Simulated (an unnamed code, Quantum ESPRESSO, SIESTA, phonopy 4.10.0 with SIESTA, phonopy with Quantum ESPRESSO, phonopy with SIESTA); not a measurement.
# CsSnH3 (Pm-3m): modes at Γ in several programs, part 2 of 2

Is this structure of CsSnH3 (Pm-3m) stable at the zone centre, and do the programs agree?

Quantum ESPRESSO 7.5; DFT LDA, plane waves, GBRV ultrasoft pseudopotentials (first level; the others are named where they enter).

So far, highest optical zone-centre mode (no LO-TO term) (cm⁻¹): step 5 (from forces to phonons, Quantum ESPRESSO LDA (own cell)) 642.

The structure was built from a prototype and need not be the compound's stable phase.

## 7. Displaced cells, SIESTA LDA DZP (own cell)

Level of this step: DFT LDA, numerical atomic orbitals (DZP), PseudoDojo norm-conserving pseudopotentials converted to PSML (SIESTA).

Input file forces.py:

```python
import os
import numpy as np
from ase.io import read, write
from ase.units import Rydberg
from ase.calculators.siesta import Siesta
from ase.calculators.siesta.parameters import Species
from glob import glob

def calculator(label):
    return Siesta(label='siesta', directory=label, command='mpirun -n 4 siesta < PREFIX.fdf > PREFIX.out', xc='PW92', basis_set='DZP',
                  energy_shift=0.02 * Rydberg, mesh_cutoff=800 * Rydberg, spin='non-polarized', pseudo_path=os.path.abspath('pseudo'), symlink_pseudos=True,
                  species=[Species(symbol=e, basis_set='DZP', pseudopotential=e + '.psml') for e in ['Cs', 'Sn', 'H']],
                  fdf_arguments={'kgrid.MonkhorstPack': ['8 0 0 0.0', '0 8 0 0.0', '0 0 8 0.0'], 'SCF.DM.Tolerance': 1e-6, 'MaxSCFIterations': 200, 'SCF.MustConverge': True,
                                 'ElectronicTemperature': '0.1 eV', 'SCF.Mixer.Weight': 0.2, 'SCF.Mixer.History': 8, 'Diag.ParallelOverK': True,
                                 'Grid.CellSampling': ['0.5 0.5 0.0', '0.5 0.0 0.5', '0.0 0.5 0.5']})

forces = []
for name in sorted(glob('POSCAR-*')):
    atoms = read(name, format='vasp')
    atoms.calc = calculator(name.replace('POSCAR', 'disp'))
    forces.append(atoms.get_forces())
    print(name, 'energy', round(atoms.get_potential_energy(), 6), 'eV  largest force', round(float(abs(forces[-1]).max()), 5), 'eV/A', flush=True)
np.save('forces.npy', np.array(forces))
```

Input file POSCAR:

```
Cs Sn H 
 1.0000000000000000
     4.2784378000000016    0.0000000000000000    0.0000000000000000
     0.0000000000000000    4.2784378000000016    0.0000000000000000
     0.0000000000000000    0.0000000000000000    4.2784378000000016
 Cs  Sn  H  
   1   1   3
Direct
  0.0000000000000000  0.0000000000000000  0.0000000000000000
  0.5000000000000000  0.5000000000000000  0.5000000000000000
  0.5000000000000000  0.5000000000000000  0.0000000000000000
  0.5000000000000000  0.0000000000000000  0.5000000000000000
  0.0000000000000000  0.5000000000000000  0.5000000000000000
```

Input file displace.py:

```python
import phonopy
from phonopy.interface.calculator import read_crystal_structure, write_supercells_with_displacements

cell, info = read_crystal_structure('POSCAR', interface_mode='vasp')
ph = phonopy.Phonopy(cell, supercell_matrix=[1, 1, 1], primitive_matrix='P')
ph.generate_displacements(distance=0.01)
write_supercells_with_displacements('vasp', ph.supercell, ph.supercells_with_displacements)
ph.save('phonopy_disp.yaml')
print(len(ph.supercells_with_displacements), 'displaced supercells of', len(ph.supercell), 'atoms')
```

Run with:

```bash
$ python displace.py
$ python forces.py
```

The program printed:

```text
POSCAR-001 energy -2819.696479 eV  largest force 0.02754 eV/A
POSCAR-002 energy -2819.696693 eV  largest force 0.04885 eV/A
POSCAR-003 energy -2819.696797 eV  largest force 0.04511 eV/A
```

Worked out from the results:

```
net force left over, by displaced cell : 4.00e-5, 1.90e-4, 3.50e-4 eV/Å
```

The largest force components lie between 0.028 and 0.049 eV/Å.

## 8. From forces to phonons, SIESTA LDA DZP (own cell)

Input file phonons.py:

```python
import numpy as np
import phonopy

ph = phonopy.load('phonopy_disp.yaml', produce_fc=False, is_nac=False)
f = np.load('forces.npy')
ph.forces = f - f.mean(axis=1, keepdims=True)
ph.produce_force_constants()
ph.symmetrize_force_constants()
ph.run_qpoints([[0, 0, 0]])
print('THz', np.round(ph.qpoints.frequencies[0], 3))
ph.set_irreps([0, 0, 0], degeneracy_tolerance=0.05)
ph.show_irreps()
```

Run with:

```bash
$ python phonons.py
```

The program printed:

```text
THz [-39.493 -39.493 -39.493  -0.      0.      0.      3.147   3.147   3.147
  20.399  20.399  20.399  20.853  20.853  20.853]

-------------------------------
  Irreducible representations
-------------------------------
q-point: [0. 0. 0.]
Point group: m-3m
Point group at q-point: m-3m

Original rotation matrices:

     1         2         3         4         5         6
 --------  --------  --------  --------  --------  --------
  1  0  0  -1  0  0   0 -1  0   0  1  0  -1  0  0   1  0  0
  0  1  0   0 -1  0   1  0  0  -1  0  0   0 -1  0   0  1  0
  0  0  1   0  0 -1   0  0  1   0  0 -1   0  0  1   0  0 -1

     7         8         9        10        11        12
 --------  --------  --------  --------  --------  --------
  0  1  0   0 -1  0   1  0  0  -1  0  0   0 -1  0   0  1  0
 -1  0  0   1  0  0   0 -1  0   0  1  0  -1  0  0   1  0  0
  0  0  1   0  0 -1   0  0 -1   0  0  1   0  0 -1   0  0  1

    13        14        15        16        17        18
 --------  --------  --------  --------  --------  --------
 -1  0  0   1  0  0   0  1  0   0 -1  0   0  0  1   0  0 -1
  0  1  0   0 -1  0   1  0  0  -1  0  0   1  0  0  -1  0  0
  0  0 -1   0  0  1   0  0 -1   0  0  1   0  1  0   0 -1  0

    19        20        21        22        23        24
 --------  --------  --------  --------  --------  --------
  0  0  1   0  0 -1   0  0  1   0  0 -1   0  0  1   0  0 -1
  0 -1  0   0  1  0  -1  0  0   1  0  0   0  1  0   0 -1  0
  1  0  0  -1  0  0   0 -1  0   0  1  0  -1  0  0   1  0  0

    25        26        27        28        29        30
 --------  --------  --------  --------  --------  --------
  0  0 -1   0  0  1   0  0 -1   0  0  1   0  0 -1   0  0  1
  1  0  0  -1  0  0   0 -1  0   0  1  0  -1  0  0   1  0  0
  0 -1  0   0  1  0  -1  0  0   1  0  0   0  1  0   0 -1  0

    31        32        33        34        35        36
 --------  --------  --------  --------  --------  --------
  0  0 -1   0  0  1   0  1  0   0 -1  0   1  0  0  -1  0  0
[...]
37        38        39        40        41        42
 --------  --------  --------  --------  --------  --------
[...]
43        44        45        46        47        48
 --------  --------  --------  --------  --------  --------
[...]
Transformation matrix:

 1.000  0.000  0.000
 0.000  1.000  0.000
 0.000  0.000  1.000

Rotation matrices after transformation matrix:

     E         i        C4        S4       C4^2       sgh
 --------  --------  --------  --------  --------  --------
[...]
C4        S4       C4^2       sgh       C2        sgd
 --------  --------  --------  --------  --------  --------
[...]
C4^2       sgh       C2        sgd       C3        S6
 --------  --------  --------  --------  --------  --------
[...]
C2        sgd       C3        S6        C4        S4
 --------  --------  --------  --------  --------  --------
[...]
C3        S6        C2        sgd       C3        S6
 --------  --------  --------  --------  --------  --------
[...]
C4        S4        C3        S6        C4        S4
 --------  --------  --------  --------  --------  --------
[...]
0  1  0   0 -1  0   0  0  1   0  0 -1   0  0  1   0  0 -1
  1  0  0  -1  0  0   1  0  0  -1  0  0   0 -1  0   0  1  0

    C3        S6        C2        sgd       C3        S6
 --------  --------  --------  --------  --------  --------
  0 -1  0   0  1  0  -1  0  0   1  0  0   0 -1  0   0  1  0
  0  0  1   0  0 -1   0  0  1   0  0 -1   0  0 -1   0  0  1
 -1  0  0   1  0  0   0  1  0   0 -1  0   1  0  0  -1  0  0

    C2        sgd       C3        S6        C4        S4
 --------  --------  --------  --------  --------  --------
 -1  0  0   1  0  0   0  1  0   0 -1  0   1  0  0  -1  0  0
  0  0 -1   0  0  1   0  0 -1   0  0  1   0  0 -1   0  0  1
  0 -1  0   0  1  0  -1  0  0   1  0  0   0  1  0   0 -1  0

Character table:

  1 ( -39.493): T1u
    ( 3,   0.0) ( 3, 180.0) ( 1,   0.0) ( 1, 180.0) ( 1, 180.0) ( 1,   0.0)
    ( 1,   0.0) ( 1, 180.0) ( 1, 180.0) ( 1,   0.0) ( 1, 180.0) ( 1,   0.0)
    ( 1, 180.0) ( 1,   0.0) ( 1, 180.0) ( 1,   0.0) ( 0,   0.0) ( 0,   0.0)
    ( 1, 180.0) ( 1,   0.0) ( 0,   0.0) ( 0,   0.0) ( 1,   0.0) ( 1, 180.0)
    ( 0,   0.0) ( 0,   0.0) ( 1, 180.0) ( 1,   0.0) ( 0,   0.0) ( 0,   0.0)
    ( 1,   0.0) ( 1, 180.0) ( 0,   0.0) ( 0,   0.0) ( 1,   0.0) ( 1, 180.0)
    ( 0,   0.0) ( 0,   0.0) ( 1, 180.0) ( 1,   0.0) ( 0,   0.0) ( 0,   0.0)
    ( 1, 180.0) ( 1,   0.0) ( 0,   0.0) ( 0,   0.0) ( 1,   0.0) ( 1, 180.0)

  4 (   0.000): T1u
    ( 3,   0.0) ( 3, 180.0) ( 1,   0.0) ( 1, 180.0) ( 1, 180.0) ( 1,   0.0)
    ( 1,   0.0) ( 1, 180.0) ( 1, 180.0) ( 1,   0.0) ( 1, 180.0) ( 1,   0.0)
    ( 1, 180.0) ( 1,   0.0) ( 1, 180.0) ( 1,   0.0) ( 0,   0.0) ( 0,   0.0)
    ( 1, 180.0) ( 1,   0.0) ( 0,   0.0) ( 0,   0.0) ( 1,   0.0) ( 1, 180.0)
    ( 0,   0.0) ( 0,   0.0) ( 1, 180.0) ( 1,   0.0) ( 0,   0.0) ( 0,   0.0)
    ( 1,   0.0) ( 1, 180.0) ( 0,   0.0) ( 0,   0.0) ( 1,   0.0) ( 1, 180.0)
    ( 0,   0.0) ( 0,   0.0) ( 1, 180.0) ( 1,   0.0) ( 0,   0.0) ( 0,   0.0)
    ( 1, 180.0) ( 1,   0.0) ( 0,   0.0) ( 0,   0.0) ( 1,   0.0) ( 1, 180.0)

  7 (   3.147): T1u
[...]
10 (  20.399): T1u
[...]
13 (  20.853): T2u
    ( 3,   0.0) ( 3, 180.0) ( 1, 180.0) ( 1,   0.0) ( 1, 180.0) ( 1,   0.0)
    ( 1, 180.0) ( 1,   0.0) ( 1, 180.0) ( 1,   0.0) ( 1,   0.0) ( 1, 180.0)
    ( 1, 180.0) ( 1,   0.0) ( 1,   0.0) ( 1, 180.0) ( 0,   0.0) ( 0,   0.0)
    ( 1,   0.0) ( 1, 180.0) ( 0,   0.0) ( 0,   0.0) ( 1, 180.0) ( 1,   0.0)
    ( 0,   0.0) ( 0,   0.0) ( 1,   0.0) ( 1, 180.0) ( 0,   0.0) ( 0,   0.0)
    ( 1, 180.0) ( 1,   0.0) ( 0,   0.0) ( 0,   0.0) ( 1, 180.0) ( 1,   0.0)
    ( 0,   0.0) ( 0,   0.0) ( 1,   0.0) ( 1, 180.0) ( 0,   0.0) ( 0,   0.0)
    ( 1,   0.0) ( 1, 180.0) ( 0,   0.0) ( 0,   0.0) ( 1, 180.0) ( 1,   0.0)
```

Numbers from this step:

```
highest optical zone-centre mode (no LO-TO term) : 695.6 cm⁻¹
lowest optical zone-centre mode                  : -1317 cm⁻¹
```

No LO-TO term; unit eigenvectors of the mass-weighted matrix. The modes at Γ (shares of kinetic energy by element, %) (negative means imaginary):

```csv
mode,frequency (cm⁻¹),symmetry,Cs %,Sn %,H %
1,-1317.4,T1u,0,0,99
2,-1317.4,T1u,0,0,99
3,-1317.4,T1u,0,0,99
4,0.0,T1u,52,47,1
5,0.0,T1u,52,47,1
6,0.0,T1u,52,47,1
7,105.0,T1u,48,52,0
8,105.0,T1u,48,52,0
9,105.0,T1u,48,52,0
10,680.5,T1u,0,1,99
11,680.5,T1u,0,1,99
12,680.5,T1u,0,1,99
13,695.6,T2u,0,0,100
14,695.6,T2u,0,0,100
15,695.6,T2u,0,0,100
```

The highest optical mode goes from 642 cm⁻¹ in the first level to 696 cm⁻¹, in a cell 2.4 % smaller, which alone would push it that way.

## 9. Side by side: Quantum ESPRESSO LDA GBRV ultrasoft 40 (own cell) and SIESTA LDA DZP (own cell)

Modes are matched by rank at each shared wavevector, so modes of unlike symmetry can be paired where their order differs.

The SIESTA run has an energy shift of 0.02 Ry.

Worked out from the results:

| Property | Result |
| --- | --- |
| root-mean-square difference | 38.9 cm⁻¹ |
| largest difference | 53.37 cm⁻¹ |

Mode numbers are those of the first run; the acoustic modes at Γ are left out. Frequencies side by side, by row:

```csv
q (reciprocal lattice),mode,Quantum ESPRESSO LDA GBRV ultrasoft 40 (own cell) (cm⁻¹),SIESTA LDA DZP (own cell) (cm⁻¹)
0 0 0,1,-1277,-1317
0 0 0,2,-1277,-1317
0 0 0,3,-1277,-1317
0 0 0,7,94.17,105
0 0 0,8,94.17,105
0 0 0,9,94.17,105
0 0 0,10,642.1,680.5
0 0 0,11,642.1,680.5
0 0 0,12,642.1,680.5
0 0 0,13,642.2,695.6
0 0 0,14,642.2,695.6
0 0 0,15,642.2,695.6
```

The largest difference on the solved modes is 53.4 cm⁻¹, 4.2 % of the first level's largest frequency in size, between 642 and 696 cm⁻¹ as paired by rank.

## 10. Forces on displaced atoms, SIESTA LDA SZP

Strictly confined atomic orbitals (SZP) keep the basis small; forces then carry an error of the basis and a ripple from the real-space grid.

This step: DFT LDA, numerical atomic orbitals (SZP), PseudoDojo norm-conserving pseudopotentials converted to PSML (SIESTA 5.4.2).

Edit forces.py of step 7 so:

```diff
@@ -9,5 +9,5 @@
 def calculator(label):
-    return Siesta(label='siesta', directory=label, command='mpirun -n 4 siesta < PREFIX.fdf > PREFIX.out', xc='PW92', basis_set='DZP',
-                  energy_shift=0.02 * Rydberg, mesh_cutoff=800 * Rydberg, spin='non-polarized', pseudo_path=os.path.abspath('pseudo'), symlink_pseudos=True,
-                  species=[Species(symbol=e, basis_set='DZP', pseudopotential=e + '.psml') for e in ['Cs', 'Sn', 'H']],
+    return Siesta(label='siesta', directory=label, command='mpirun -n 4 siesta < PREFIX.fdf > PREFIX.out', xc='PW92', basis_set='SZP',
+                  energy_shift=0.005 * Rydberg, mesh_cutoff=800 * Rydberg, spin='non-polarized', pseudo_path=os.path.abspath('pseudo'), symlink_pseudos=True,
+                  species=[Species(symbol=e, basis_set='SZP', pseudopotential=e + '.psml') for e in ['Cs', 'Sn', 'H']],
                   fdf_arguments={'kgrid.MonkhorstPack': ['8 0 0 0.0', '0 8 0 0.0', '0 0 8 0.0'], 'SCF.DM.Tolerance': 1e-6, 'MaxSCFIterations': 200, 'SCF.MustConverge': True,
```

Input file POSCAR:

```
Cs Sn H 
 1.0000000000000000
     4.3127158999999997    0.0000000000000000    0.0000000000000000
     0.0000000000000000    4.3127158999999997    0.0000000000000000
     0.0000000000000000    0.0000000000000000    4.3127158999999997
 Cs  Sn  H  
   1   1   3
Direct
  0.0000000000000000  0.0000000000000000  0.0000000000000000
  0.5000000000000000  0.5000000000000000  0.5000000000000000
  0.5000000000000000  0.5000000000000000  0.0000000000000000
  0.5000000000000000  0.0000000000000000  0.5000000000000000
  0.0000000000000000  0.5000000000000000  0.5000000000000000
```

displace.py is that of step 7.

Run with:

```bash
$ python displace.py
$ python forces.py
```

The program printed:

```text
POSCAR-001 energy -2821.591409 eV  largest force 0.03232 eV/A
POSCAR-002 energy -2821.591554 eV  largest force 0.03558 eV/A
POSCAR-003 energy -2821.591692 eV  largest force 0.03455 eV/A
```

Worked out from the results:

```
net force left over, by displaced cell : 8.00e-5, 1.90e-4, 1.00e-5 eV/Å
```

The largest force components lie between 0.032 and 0.036 eV/Å.

## 11. From forces to phonons, SIESTA LDA SZP

phonons.py is that of step 8.

Run with:

```bash
$ python phonons.py
```

The program printed:

```text
THz [-34.53  -34.53  -34.53   -0.     -0.      0.      3.296   3.296   3.296
  21.185  21.185  21.185  21.263  21.263  21.263]

-------------------------------
  Irreducible representations
-------------------------------
q-point: [0. 0. 0.]
Point group: m-3m
Point group at q-point: m-3m

Original rotation matrices:

     1         2         3         4         5         6
 --------  --------  --------  --------  --------  --------
  1  0  0  -1  0  0   0 -1  0   0  1  0  -1  0  0   1  0  0
  0  1  0   0 -1  0   1  0  0  -1  0  0   0 -1  0   0  1  0
  0  0  1   0  0 -1   0  0  1   0  0 -1   0  0  1   0  0 -1

     7         8         9        10        11        12
 --------  --------  --------  --------  --------  --------
[...]
13        14        15        16        17        18
 --------  --------  --------  --------  --------  --------
[...]
37        38        39        40        41        42
[...]
43        44        45        46        47        48
[...]
Transformation matrix:

 1.000  0.000  0.000
[...]
C2        sgd       C3        S6        C4        S4
[...]
C3        S6        C2        sgd       C3        S6
[...]
C4        S4        C3        S6        C4        S4
[...]
C3        S6        C2        sgd       C3        S6
 --------  --------  --------  --------  --------  --------
[...]
C2        sgd       C3        S6        C4        S4
 --------  --------  --------  --------  --------  --------
[...]
0  0 -1   0  0  1   0  0 -1   0  0  1   0  0 -1   0  0  1
  0 -1  0   0  1  0  -1  0  0   1  0  0   0  1  0   0 -1  0

Character table:

  1 ( -34.530): T1u
    ( 3,   0.0) ( 3, 180.0) ( 1,   0.0) ( 1, 180.0) ( 1, 180.0) ( 1,   0.0)
    ( 1,   0.0) ( 1, 180.0) ( 1, 180.0) ( 1,   0.0) ( 1, 180.0) ( 1,   0.0)
    ( 1, 180.0) ( 1,   0.0) ( 1, 180.0) ( 1,   0.0) ( 0,   0.0) ( 0,   0.0)
[...]
4 (  -0.000): T1u
[...]
7 (   3.296): T1u
[...]
10 (  21.185): T2u
[...]
13 (  21.263): T1u
[...]
( 0,   0.0) ( 0,   0.0) ( 1, 180.0) ( 1,   0.0) ( 0,   0.0) ( 0,   0.0)
    ( 1, 180.0) ( 1,   0.0) ( 0,   0.0) ( 0,   0.0) ( 1,   0.0) ( 1, 180.0)
```

Worked out from the results:

* highest optical zone-centre mode (no LO-TO term): 709.2 cm⁻¹
* lowest optical zone-centre mode: -1152 cm⁻¹

No LO-TO term; unit eigenvectors of the mass-weighted matrix. The modes at Γ (shares of kinetic energy by element, %) (negative means imaginary):

```csv
mode,frequency (cm⁻¹),symmetry,Cs %,Sn %,H %
1,-1151.8,T1u,0,0,100
2,-1151.8,T1u,0,0,100
3,-1151.8,T1u,0,0,100
4,0.0,T1u,52,47,1
5,0.0,T1u,52,47,1
6,0.0,T1u,52,47,1
7,109.9,T1u,48,52,0
8,109.9,T1u,48,52,0
9,109.9,T1u,48,52,0
10,706.7,T2u,0,0,100
11,706.7,T2u,0,0,100
12,706.7,T2u,0,0,100
13,709.2,T1u,0,1,99
14,709.2,T1u,0,1,99
15,709.2,T1u,0,1,99
```

Displacements in mode 1 (-1151.8 cm⁻¹), the largest set to 1:
```
Cs1  0.00  0.00  0.00
Sn2  0.00  0.00 -0.01
H3   0.00  0.01  1.00
H4   0.00 -0.35 -0.03
H5   0.00  0.01 -0.03
```

Displacements in mode 9 (109.9 cm⁻¹), the largest set to 1:
```
Cs1  0.02 -0.39 -0.90
Sn2 -0.02  0.43  1.00
H3   0.00  0.09  0.56
H4   0.00  0.24  0.22
H5  -0.01  0.09  0.22
```

The highest optical mode goes from 642 cm⁻¹ in the first level to 709 cm⁻¹ in the same cell.

## 12. The two compared: Quantum ESPRESSO LDA GBRV ultrasoft 40 (own cell) and SIESTA LDA SZP

Modes are paired by rank here, not by symmetry.

The SIESTA run has an energy shift of 0.005 Ry.

Numbers from this step:

* root-mean-square difference: 78.48 cm⁻¹
* largest difference: 125.4 cm⁻¹

Mode numbers are those of the first run; the acoustic modes at Γ are left out. Frequencies side by side, by row:

```csv
q (reciprocal lattice),mode,Quantum ESPRESSO LDA GBRV ultrasoft 40 (own cell) (cm⁻¹),SIESTA LDA SZP (cm⁻¹)
0 0 0,1,-1277,-1152
0 0 0,2,-1277,-1152
0 0 0,3,-1277,-1152
0 0 0,7,94.17,109.9
0 0 0,8,94.17,109.9
0 0 0,9,94.17,109.9
0 0 0,10,642.1,706.7
0 0 0,11,642.1,706.7
0 0 0,12,642.1,706.7
0 0 0,13,642.2,709.2
0 0 0,14,642.2,709.2
0 0 0,15,642.2,709.2
```

The largest difference on the solved modes is 125.4 cm⁻¹, 9.8 % of the first level's largest frequency in size, between 1277i and 1152i cm⁻¹ as paired by rank.

## 13. All levels side by side

Results are set side by side.

Optical modes at the zone centre, no LO-TO term. Levels:

```csv
level,volume (Å³/atom),highest (cm⁻¹),median (cm⁻¹),lowest optical (cm⁻¹),imaginary modes
Quantum ESPRESSO LDA GBRV ultrasoft 40 (own cell),16.04,642.2,368.1,-1277,3
SIESTA LDA DZP (own cell),15.66,695.6,392.7,-1317,3
SIESTA LDA SZP,16.04,709.2,408.3,-1152,3
```

The highest mode spans 642.2 to 709.2 cm⁻¹ over the rows.

## 14. What came out

```yaml
space_group_after_relaxation: Pm-3m
highest_and_lowest_optical_mode_quantum_espresso_lda_gbrv_ultrasoft_40_own_cell: 642 and -1277 cm⁻¹
highest_and_lowest_optical_mode_siesta_lda_dzp_own_cell: 696 and -1317 cm⁻¹
highest_and_lowest_optical_mode_siesta_lda_szp: 709 and -1152 cm⁻¹
highest_optical_zone_centre_mode_no_lo_to_term_first_level: 642.2 cm⁻¹
```

**Reading.** With Quantum ESPRESSO LDA the optical modes of CsSnH3 at the zone centre run from 1277i to 642 cm⁻¹, so the structure is a saddle point at this level. In the first level's cell, SIESTA LDA SZP misses Quantum ESPRESSO LDA GBRV ultrasoft 40 by 6.1 % of its largest frequency in size (root mean square). Each in its own relaxed cell, SIESTA LDA DZP misses Quantum ESPRESSO LDA GBRV ultrasoft 40 by 3.0 % of its largest frequency in size (root mean square). SIESTA LDA DZP (own cell) and SIESTA LDA SZP stand 6.6 % apart by the same measure. Imaginary modes count as negative numbers here; near zero a small change of the force constants moves a frequency far, so these shares overstate differences in soft modes and another measure could rank the levels otherwise. Where modes are paired by rank, a crossing of modes can hide larger changes than these shares show. Every level has imaginary modes at the zone centre, so this structure is a saddle point. These are harmonic frequencies at zero temperature: anharmonic shifts and linewidths and thermal expansion are left out. Spin-orbit coupling is left out, which can matter for the heavy elements here. In a metal the frequencies hang on the k mesh and the smearing, most of all near Kohn anomalies. The unnamed code's run uses PAW files made for PBE under another functional. The structure is a hypothetical one, built on a prototype. The electrons are smeared by 0.1 eV in the forces, which acts like an electron temperature; in a metal or semimetal, modes can move by several per cent with it and with the k mesh.

[Host names and launcher messages were left out of these logs when they were recorded.]

[Logs are printed without paths, hosts, clocks, repeated set-up lines and the standing remarks that a program may print on its own settings, such as how far it seeks lower states.]

[Hosts, paths, dates, database ids (printed as entryN), source tags and the programs' standing remarks are cut or masked in the printed files.]
